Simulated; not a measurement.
**What other settings do to the phonons of YAlSe3 (model cell, started as cubic perovskite with Al in the octahedra)**

Aim: a phonon run on YAlSe3 (model cell, started as cubic perovskite with Al in the octahedra) at the usual settings, then tests of other inputs against it.

Calculated with an electronic-structure code; DFT PBEsol, scalar-relativistic, plane waves, PAW; PAW set soft_1.

The structure was built from a prototype and need not be the compound's stable phase.

## (1) Set-up

Symmetry: Pm-3m, No. 221, cubic system. The conventional cell has a = 4.832 Å, b = 4.832 Å, c = 4.832 Å, α = 90.00°, β = 90.00°, γ = 90.00°. Nearest to Y lie 12 Se at 3.42 Å. Nearest to Al lie 6 Se at 2.42 Å. Nearest to Se lie 2 Al at 2.42 Å and 4 Y at 3.42 Å. Farther neighbours and most contacts between anions are not listed.

## (2) Modes at Γ

The cell comes from relaxations at this level that are not shown. The zone centre comes first: it holds the modes that light can see, as far as symmetry allows. No field response is asked, since the mesh shows no gap.

Input file input.yaml:

```yaml
crystal:
  lattice:
    - [4.8323304856, 0.0, 0.0]
    - [0.0, 4.8323304856, 0.0]
    - [0.0, 0.0, 4.8323304856]
  atoms:
    - { symbol: "Y", position: [0.0, 0.0, 0.0] }
    - { symbol: Al, position: [0.5, 0.5, 0.5] }
    - { symbol: Se, position: [0.5, 0.5, 0.0] }
    - { symbol: Se, position: [0.5, 0.0, 0.5] }
    - { symbol: Se, position: [0.0, 0.5, 0.5] }
kpoints:
  mp_grid: { grid: [8, 8, 8] }
hamiltonian:
  xc: pbesol
  pseudopotentials: { kind: paw, paw: { folder: soft_1 }, xc_functional: pbe }
scf:
  occupations: { method: methfessel_paxton, width: 0.2 }
output:
  eigenvalues: true
phonons:
  method: dfpt
```

Command:

```
> dft run input.yaml --threads 4 --pin off --max-ram 16384MiB --backend cpu --events-out ev --progress --plain --runs-dir out
```

Numbers of over 12 decimals in the logs are rounded to 6 here.

The program printed:

```text
zone centre: on kpoints.mp_grid the ground state, and the responses unless they are solved on pairs of k-points, stand on 125 of the mesh's 512 k-points, reduced under 8 symmetry operations, with k and −k counted as one. Each operation leaves every solved displacement unchanged or reverses it
Engine: dft, aarch64-unknown-linux-gnu
Pseudopotentials: kind: paw
Pseudopotential: Y, paw, valence charge 11, recommended cutoff 420 eV (normal), soft_1/Y.paw
Pseudopotential: Al, paw, valence charge 3, recommended cutoff 420 eV (normal), soft_1/Al.paw
Pseudopotential: Se, paw, valence charge 16, recommended cutoff 420 eV (normal), soft_1/Se.paw
Functional definition: PBEsol
  exchange = pbesol_x
  correlation = pbesol_c
Crystal: 5 atoms, lattice volume = 112.842 Å³
Basis set: ecut = 420 eV, 2205 PW (Γ), exchange–correlation on 72×72×72 points (8 copies of the dense FFT grid, shifted against one another)
Bands: 38, of which v1, the nominal top of the filled ones, is band 31 counted from 1 (30 counted from 0)
Symmetry: 48 space group operations
k-points: 125 of 512 (irreducible under 8 space group operations)
Non-local potential: Y, projectors of the file, l = 0: 3, l = 1: 2, l = 2: 2, l = 3: 1
Non-local potential: Al, projectors of the file, l = 0: 2, l = 1: 2, l = 2: 1
Non-local potential: Se, projectors of the file, l = 0: 2, l = 1: 2, l = 2: 3, l = 3: 1
PAW form: soft (Blöchl's): semilocal exchange-correlation on the pseudo side does not see the compensation charge
PAW frozen core: Y, regenerated for the run's functional, and the local potential with it (the file was generated under x = pbe(κ = 0.804, μ = 0.219515), c = pbe(β = 0.066725))
PAW frozen core: Al, regenerated for the run's functional, and the local potential with it (the file was generated under x = pbe(κ = 0.804, μ = 0.219515), c = pbe(β = 0.066725))
PAW frozen core: Se, regenerated for the run's functional, and the local potential with it (the file was generated under x = pbe(κ = 0.804, μ = 0.219515), c = pbe(β = 0.066725))
PAW one-centre angular grid: Y, 590 points (default); XC on 64 Gauss nodes
PAW one-centre angular grid: Al, 110 points (default); XC on 64 Gauss nodes
PAW one-centre angular grid: Se, 590 points (default); XC on 64 Gauss nodes
Initial density: superposition of atomic densities (chi_scale 0.1, normalization cell, long waves kept (reshape's long-wave potential 0.00 eV rms))
Initial wavefunctions: pseudopotential atomic-orbital guess
Functional: x = pbesol(κ = 0.804, μ = 0.123457), c = pbesol(β = 0.046)
SCF iter   1: F=—  HF=-20596.788775 eV  |F-HF|=—  |Δ(HF+E_count)|=         —  Δρ=3.10e-2  dr2=1.36e0  ethr=3.10e-3  ⟨swp⟩=6.0  Hψ=18521  notcnv=0
preconditioner: auto → Resta (q_TF=auto, 2.469 Å⁻¹)  ε∞=6.2  [insulator: Δε(μ)=0.156 eV  Ē_g=7.529 eV  σ=0.200 eV  W_gap=0.61  n_scr=26 (ndim 8)  ℏωp=17.1 eV  f_vac=0.000  D(μ)=1.11/eV (n_scr^D=6)  ε∞_Penn≈6.2]
SCF iter   2: F=—  HF=-20596.529393 eV  |F-HF|=—  |Δ(HF+E_count)|=   2.59e-1  S|Δr|=    0.00e0  Δρ=1.69e-2  dr2=3.68e-1  ethr=2.19e-3  ⟨swp⟩=2.0  Hψ=6432  notcnv=0  defer=124
SCF iter   3: F=—  HF=-20596.423029 eV  |F-HF|=—  |Δ(HF+E_count)|=   1.06e-1  S|Δr|=    0.00e0  Δρ=2.71e-3  dr2=9.65e-3  ethr=5.93e-4  ⟨swp⟩=2.0  Hψ=7380  notcnv=0  defer=124
SCF iter   4: F=—  HF=-20596.421836 eV  |F-HF|=—  |Δ(HF+E_count)|=   1.19e-3  S|Δr|=    0.00e0  Δρ=8.46e-4  dr2=9.01e-4  ethr=1.56e-5  ⟨swp⟩=2.0  Hψ=8474  notcnv=0  defer=124
SCF iter   5: F=—  HF=-20596.421343 eV  |F-HF|=—  |Δ(HF+E_count)|=   4.92e-4  S|Δr|=    0.00e0  Δρ=2.72e-4  dr2=6.77e-5  ethr=1.45e-6  ⟨swp⟩=2.0  Hψ=8500  notcnv=0  defer=124
SCF iter   6: F=—  HF=-20596.421355 eV  |F-HF|=—  |Δ(HF+E_count)|=   1.20e-5  S|Δr|=    0.00e0  Δρ=6.01e-5  dr2=6.06e-6  ethr=1.09e-7  ⟨swp⟩=2.3  Hψ=8435  notcnv=0  defer=124
SCF iter   7: F=—  HF=-20596.421357 eV  |F-HF|=—  |Δ(HF+E_count)|=   1.25e-6  S|Δr|=    0.00e0  Δρ=1.22e-5  dr2=3.76e-7  ethr=9.77e-9  ⟨swp⟩=2.3  Hψ=7839  notcnv=0  defer=124
SCF iter   8: F=—  HF=-20596.421356 eV  |F-HF|=—  |Δ(HF+E_count)|=   4.80e-7  S|Δr|=    0.00e0  Δρ=2.41e-6  dr2=9.07e-9  ethr=6.06e-10  ⟨swp⟩=2.0  Hψ=6002  notcnv=0  defer=124
SCF iter   9: F=—  HF=-20596.421356 eV  |F-HF|=—  |Δ(HF+E_count)|=  3.57e-10  S|Δr|=    0.00e0  Δρ=6.18e-7  dr2=4.65e-10  ethr=1.46e-11  ⟨swp⟩=2.5  Hψ=8946  notcnv=0  defer=124
SCF iter  10: F=-20596.421356 eV  HF=-20596.421356 eV  |F-HF|=1.09e-11  |Δ(HF+E_count)|=  4.73e-11  S|Δr|=    0.00e0  Δρ=8.61e-8  dr2=8.46e-12  ethr=1.00e-12  ⟨swp⟩=9.1  Hψ=25393  notcnv=0
the search or the solves at the SCF's close seem to have found levels that the self-consistency loop had missed (the run counts 6). By its estimate they hold under 1e-12 electrons; where the run keeps them, the occupations were computed again with them
SCF 1 converged in 10 iterations: F = -20596.421356 eV  dr2 = 8.46e-12
  greatest PAW one-centre occupation: 1.000 electrons in one spin orbital (limit 2), on the Se atom at site 3 (counted from 0), in its partial waves of l = 2
DFPT response loops at Γ: preconditioner auto → Kerker (q_TF=auto, 2.469 Å⁻¹) (partly filled bands, converged f_vac=0.000); β = 1.00, the filter's whole step (`scf.mixing.beta` (0.50) is not read by the response loops under this deck's `scf.mixing.preconditioner`; to damp them name `kerker` or `kerker_dos`, under which they read `scf.mixing.beta`, and type it under 1.00, their step now; both keys bind the ground state too); Broyden in place of MSR1
SCF converged after 10 iterations
Stability not checked: this state was not tested for a lower state beside it, because cold or Methfessel-Paxton smearing, or corrected tetrahedra, fill the levels in a way that the test cannot read (fill_not_monotonic; see scf.lower_state_search)
Free energy (F): -20596.421356 eV
Harris-Foulkes:  -20596.421356 eV  (|F-HF|=1.09e-11)
Internal energy: -20596.422449 eV  (E = F + TS)
E sigma→0 (E₀):  -20596.421629 eV
Entropy (-TS):   0.001093 eV (0.219 meV/atom)
Fermi energy:    9.500456 eV
--- Per-component energies (eV) ---
  E_band       = -1198.804882
  E_kinetic    = 673.545435
  E_local      = -8539.261617  (includes V_loc(G=0)·N_el)
  E_nonlocal   = -1022.406398
  E_hartree    = 4403.465476
  E_xc         = -470.652145
  E_vxc        = -508.253366  (∫ρ·V_xc dr)
  E_paw        = -9478.470591  (= ΣΔE_a)
  E_vpaw       = -609.358995  (= ΣTr[D̂ρ^β])
  E_aug_tail   = -0.000958  (compensation charges beyond the density's cutoff)
  E_ewald      = -6165.834919
  E_core_change = 3.193268  (= ΣΔE_core)
  E_smearing   = 0.001093  (= −TS)
  E_closure    = -0.000000  (closes the sum)
  Σ components = -20596.421356   (vs F -20596.421356, Δ=0.00e0)
--- Band table (eV; the first three rows and the last of 125) ---
  k-point 0: bands = [... 27 lower, 8.1021, 8.1496, 8.7361, 8.7361, 8.7361, 10.0625, 10.0625, 10.4406, ... 3 higher]
  k-point 1: bands = [... 27 lower, 7.8777, 8.0854, 8.5992, 8.6103, 8.6103, 10.1920, 10.4775, 10.5227, ... 3 higher]
  k-point 2: bands = [... 27 lower, 7.4272, 7.4272, 8.3687, 8.3687, 9.4111, 10.5222, 10.5726, 11.3724, ... 3 higher]
  k-point 124: bands = [... 27 lower, 8.1871, 9.8958, 9.8958, 9.8958, 10.1610, 11.0432, 11.0432, 11.0432, ... 3 higher]
--- Phonons (Γ-DFPT): 4 representative perturbations + reference, on 125 of 512 k-points (Σ response iterations 12) ---
  k mesh reduced under 8 symmetry operations, with k and −k counted as one. Each operation leaves every solved displacement unchanged or reverses it
  ASR residual: 4.785e-5 → 0.000e0 eV/Å²; symmetrization residual: 6.900e-6 eV/Å²
  ASR residual per site (eV/Å²): 4.78e-5 2.22e-5 2.27e-5 2.27e-5 2.27e-5
  Γ frequencies (cm⁻¹): -126.39 -126.39 -126.39 -106.95 -106.95 -106.95 0.00 0.00 0.00 56.31 56.31 56.31 345.89 345.89 345.89
  non-analytic LO–TO correction: not included (Born effective charges unavailable; polar crystals: no LO–TO splitting at Γ)
```

It took 77 s on 4 threads of Arm Neoverse V1, shared host; peak memory 1.9 GiB; 4.9 min of CPU time.

Reading the cycles: dr2 is the Hartree energy of the density residual (eV), the measure of convergence; HF is the Harris–Foulkes estimate of the energy, which meets the free energy F at convergence.

This step gave:

```
volume per atom                                         : 22.57 Å³
gap on the k-mesh                                       : 0 eV
sum-rule residual before enforcement                    : 4.78e-5 eV/Å²
point group                                             : m-3m
highest optical mode at the zone centre (no LO-TO term) : 345.9 cm⁻¹
lowest optical zone-centre mode                         : -126.4 cm⁻¹
```

Patterns of degenerate modes are one choice out of their space. Modes at Γ, with each element's share of the kinetic energy (negative means imaginary):

```
mode  frequency (cm⁻¹)  symmetry  Y %  Al %  Se %
   1            -126.4       T1u   62     1    37
   2            -126.4       T1u   62     1    37
   3            -126.4       T1u   62     1    37
   4            -107.0       T2u    0     0   100
   5            -107.0       T2u    0     0   100
   6            -107.0       T2u    0     0   100
   7               0.0  acoustic   25     8    67
   8               0.0  acoustic   25     8    67
   9               0.0  acoustic   25     8    67
  10              56.3       T1u   12    31    56
  11              56.3       T1u   12    31    56
  12              56.3       T1u   12    31    56
  13             345.9       T1u    0    60    40
  14             345.9       T1u    0    60    40
  15             345.9       T1u    0    60    40
```

Displacements in mode 1 (-126.4 cm⁻¹), the largest set to 1:
```
Y1   0.02  0.11  1.00
Al2  0.00  0.02  0.17
Se3 -0.01 -0.07 -0.03
Se4 -0.01  0.00 -0.58
Se5  0.00 -0.07 -0.58
```

Displacements in mode 14 (345.9 cm⁻¹), the largest set to 1:
```
Y1   0.00  0.00  0.00
Al2  0.00  0.34  1.00
Se3  0.00  0.02 -0.46
Se4  0.00 -0.16  0.06
Se5  0.00  0.02  0.06
```

Before it was imposed, the acoustic sum rule was missed by 4.8e-5 eV/Å². Small misses are needed for a sound result but don't prove that mesh and cutoff are converged. The lowest optical mode is imaginary, 126.4i cm⁻¹, so the energy falls along it.

## (3) Response at finite wavevector

Stability and thermal properties need the whole zone. Linear response on a 2×2×2 q mesh gives force constants as far as a supercell of that size would.

input.yaml, as its differences from that of step 2:

```diff
@@ -22 +22,8 @@
   method: dfpt
+  qmesh: [2, 2, 2]
+  temperatures: { t_max: 1000, t_step: 50 }
+  qpath:
+    path:
+      - [[0.0, 0.0, 0.0], [0.0, 0.5, 0.0], [0.5, 0.5, 0.0], [0.0, 0.0, 0.0], [0.5, 0.5, 0.5], [0.0, 0.5, 0.0]]
+      - [[0.5, 0.5, 0.5], [0.5, 0.5, 0.0]]
+    npoints: 10
```

The program printed:

```text
[...]
Crystal: 5 atoms, lattice volume = 112.842 Å³
Basis set: ecut = 420 eV, 2205 PW (Γ), exchange–correlation on 72×72×72 points (8 copies of the dense FFT grid, shifted against one another)
Bands: 38, of which v1, the nominal top of the filled ones, is band 31 counted from 1 (30 counted from 0)
Symmetry: 48 space group operations
k-points: 35 of 512
[...]
SCF iter   1: F=—  HF=-20596.788762 eV  |F-HF|=—  |Δ(HF+E_count)|=         —  Δρ=3.10e-2  dr2=1.36e0  ethr=3.10e-3  ⟨swp⟩=6.2  Hψ=5194  notcnv=0
[...]
SCF iter  10: F=-20596.421356 eV  HF=-20596.421356 eV  |F-HF|=1.09e-11  |Δ(HF+E_count)|=  4.37e-11  S|Δr|=    0.00e0  Δρ=8.56e-8  dr2=8.42e-12  ethr=1.00e-12  ⟨swp⟩=8.7  Hψ=7016  notcnv=0
[...]
SCF 1 converged in 10 iterations: F = -20596.421356 eV  dr2 = 8.42e-12
[...]
iter 1 solved again at ethr=1.93e-8 eV; its pass at ethr=3.10e-3 eV (dr2=1.19e-5 eV) is discarded
SCF iter   1: F=—  HF=-20596.421356 eV  |F-HF|=—  |Δ(HF+E_count)|=         —  Δρ=2.04e-7  dr2=5.39e-11  ethr=1.93e-8  ⟨swp⟩=3.6  Hψ=8914  notcnv=0
eigensolver tolerance schedule: the retry pair's looser diagonalisation over-reported the residual by 221431.15 of it (diagonalisation noise at an unbounded share of the residual, at the tolerance the schedule requests for it); recorded, not acted on — ethr = c·dr2/N_el stays at c = 1.0e-1
[...]
SCF iter   2: F=—  HF=-20596.421356 eV  |F-HF|=—  |Δ(HF+E_count)|=   2.22e-7  S|Δr|=    0.00e0  Δρ=1.01e-7  dr2=1.60e-11  ethr=1.00e-12  ⟨swp⟩=3.0  Hψ=3248  notcnv=0
SCF iter   3: F=-20596.421356 eV  HF=-20596.421356 eV  |F-HF|=3.64e-12  |Δ(HF+E_count)|=    0.00e0  S|Δr|=    0.00e0  Δρ=7.79e-8  dr2=8.93e-12  ethr=1.00e-12  ⟨swp⟩=3.4  Hψ=3001  notcnv=0
SCF 2 converged in 3 iterations: F = -20596.421356 eV  dr2 = 8.93e-12
[...]
phonons: the bands overlap, so this run is a metal and interpolates without the dipole-dipole term. If the crystal is really an insulator or semiconductor, its LO-TO splitting is missing
NSCF: frozen V_eff on 35 k-points
[...]
DFPT response loops at q = (0, 0, 0) (fractional): preconditioner auto → Kerker (q_TF=auto, 2.469 Å⁻¹) (partly filled bands, converged f_vac=0.000); β = 1.00, the filter's whole step (`scf.mixing.beta` (0.50) is not read by the response loops under this deck's `scf.mixing.preconditioner`; to damp them name `kerker` or `kerker_dos`, under which they read `scf.mixing.beta`, and type it under 1.00, their step now; both keys bind the ground state too); Broyden in place of MSR1
[...]
SCF converged after 10 iterations
[...]
Free energy (F): -20596.421356 eV
[...]
Internal energy: -20596.422449 eV  (E = F + TS)
E sigma→0 (E₀):  -20596.421629 eV
Entropy (-TS):   0.001093 eV (0.219 meV/atom)
Fermi energy:    9.500456 eV
[...]
--- Band table (eV; the first three rows and the last of 35) ---
  k-point 0: bands = [... 27 lower, 8.1021, 8.1496, 8.7361, 8.7361, 8.7361, 10.0625, 10.0625, 10.4406, ... 3 higher]
  k-point 1: bands = [... 27 lower, 7.8777, 8.0854, 8.5992, 8.6103, 8.6103, 10.1920, 10.4775, 10.5227, ... 3 higher]
  k-point 2: bands = [... 27 lower, 7.4272, 7.4272, 8.3687, 8.3687, 9.4111, 10.5222, 10.5726, 11.3724, ... 3 higher]
  k-point 34: bands = [... 27 lower, 8.1871, 9.8958, 9.8958, 9.8958, 10.1610, 11.0432, 11.0432, 11.0432, ... 3 higher]
--- Phonons (Γ-DFPT): 4 representative perturbations + reference (Σ response iterations 12) ---
  ASR residual: 4.194e-5 → 0.000e0 eV/Å²; symmetrization residual: 6.833e-6 eV/Å²
  ASR residual per site (eV/Å²): 4.19e-5 2.30e-5 2.36e-5 2.36e-5 2.36e-5
[...]
--- Phonons (arbitrary-q DFPT): 4 irreducible q on the 2×2×2 mesh ---
  q = [0.0000, 0.0000, 0.0000] (star 1, of the zone-centre solve; hermiticity 1.00e-6, symmetrization 7.85e-12): -126.39 -126.39 -126.39 -106.95 -106.95 -106.95 -0.00 -0.00 -0.00 56.31 56.31 56.31 345.89 345.89 345.89
  q = [0.0000, 0.0000, -0.5000] (star 3, 9 solved perturbations in 975 linear systems a pass and spin channel, the states on 125 of 512 k-point pairs; hermiticity 5.77e-7, symmetrization 3.65e-12): -116.50 -116.50 -96.11 -75.02 -75.02 22.95 22.95 49.78 52.23 86.64 86.64 227.33 322.11 344.75 344.75
[...]
sum rule: each row above includes the acoustic sum rule's correction from the zone centre's row sums; it moved no ω² by more than (0.48 cm⁻¹)²
  mesh force constants: q→R imaginary residual 6.47e-18; ASR residual 4.194e-5 → 0.000e0 eV/Å²; symmetrization residual 8.882e-15 eV/Å²
  interpolated dispersion: 62 rows × 15 modes
  density of states and harmonic sums: on the 14×14×14 q-mesh, interpolated from the force constants of a 2×2×2 supercell (no non-analytic term)
  largest difference from the sums on the solved wave vectors: F 5.88e-2 eV, S 6.24e-5 and C_V 2.64e-5 eV/K
  zero-point energy: 0.105632 eV/cell   skipped modes (ω ≤ 0): 712, of them read as no rigid motion or as one in doubt: 709 (5.935e0 modes/cell left out, lowest -166.68 cm⁻¹)   left out of the sums: 3.96e-1 of the cell's modes: C_V's classical limit lies that fraction below 3 k_B per atom; for a crystal, a wire or a layer, F and S can be off by more, and a phonons.interpolated_qmesh denser along its periods is the remedy for the sampling
```

Wall time 6 min (4 threads); peak memory 1.6 GiB; 23 min of CPU time.

This step gave:

| Item | Value |
| --- | --- |
| sum-rule residual before enforcement | 4.19e-5 eV/Å² |
| lowest frequency on the path | -166.7 cm⁻¹ |
| highest frequency on the path or at a solved wavevector | 353.8 cm⁻¹ |
| lowest mode on the q mesh (acoustic modes at Γ apart) | -166.7 cm⁻¹ |

Frequencies (cm⁻¹) solved at each irreducible wavevector; negative means imaginary. Frequencies by wavevector, by row:

```csv
q in reciprocal lattice units,star,mode 1,mode 2,mode 3,mode 4,mode 13,mode 14,mode 15
0 0 0,1,-126.4,-126.4,-126.4,-107,345.9,345.9,345.9
0 0 -0.5,3,-116.5,-116.5,-96.1,-75,322.1,344.8,344.8
0 -0.5 -0.5,3,-145.4,-127.4,-127.4,-63.1,336.1,336.1,343.4
-0.5 -0.5 -0.5,1,-166.7,-166.7,-166.7,-117,353.8,353.8,353.8
```

Symmetry leaves 4 wavevectors to solve. The lowest mode among them, the acoustic zeros apart, lies at q = (-0.5, -0.5, -0.5) and is imaginary, 166.7i cm⁻¹, so the energy falls along it.

## (4) Test: Raman on, field off

The change under test: Raman on, field off. Against the base run the input also has no q mesh and a cap on SCF iterations.

This step: DFT PBEsol, scalar-relativistic, plane waves, PAW.

input.yaml, the sections that differ from step 3:

```yaml
scf:
  occupations: { method: methfessel_paxton, width: 0.2 }
  max_iter: 100
phonons:
  method: dfpt
  raman: true
  dielectric: false
# crystal, kpoints, hamiltonian, output: as in step 3
```

The program printed:

```text
Error: invalid value for `phonons.raman`: set without dielectric: true under method: dfpt — Raman tensors are formed of the response to a field; remove raman, or set dielectric: true
```

Run time: 0.03 s. Hardware: 4 threads; peak memory 0.031 GiB.

The program refused the input before any cycle.

The program's message: “Error: invalid value for `phonons.raman`: set without dielectric: true under method: dfpt — Raman tensors are formed of the response to a field; remove raman, or set dielectric: true”

The fault put into the input: Raman tensors without the field response.

(Part 1 of 2 ends here.)

[Logs are printed without paths, hosts, clocks, repeated set-up lines and the standing remarks that a program may print on its own settings, such as how far it seeks lower states.]

[Hosts, paths, dates, database ids (printed as entryN), source tags and the programs' standing remarks are cut or masked in the printed files.]
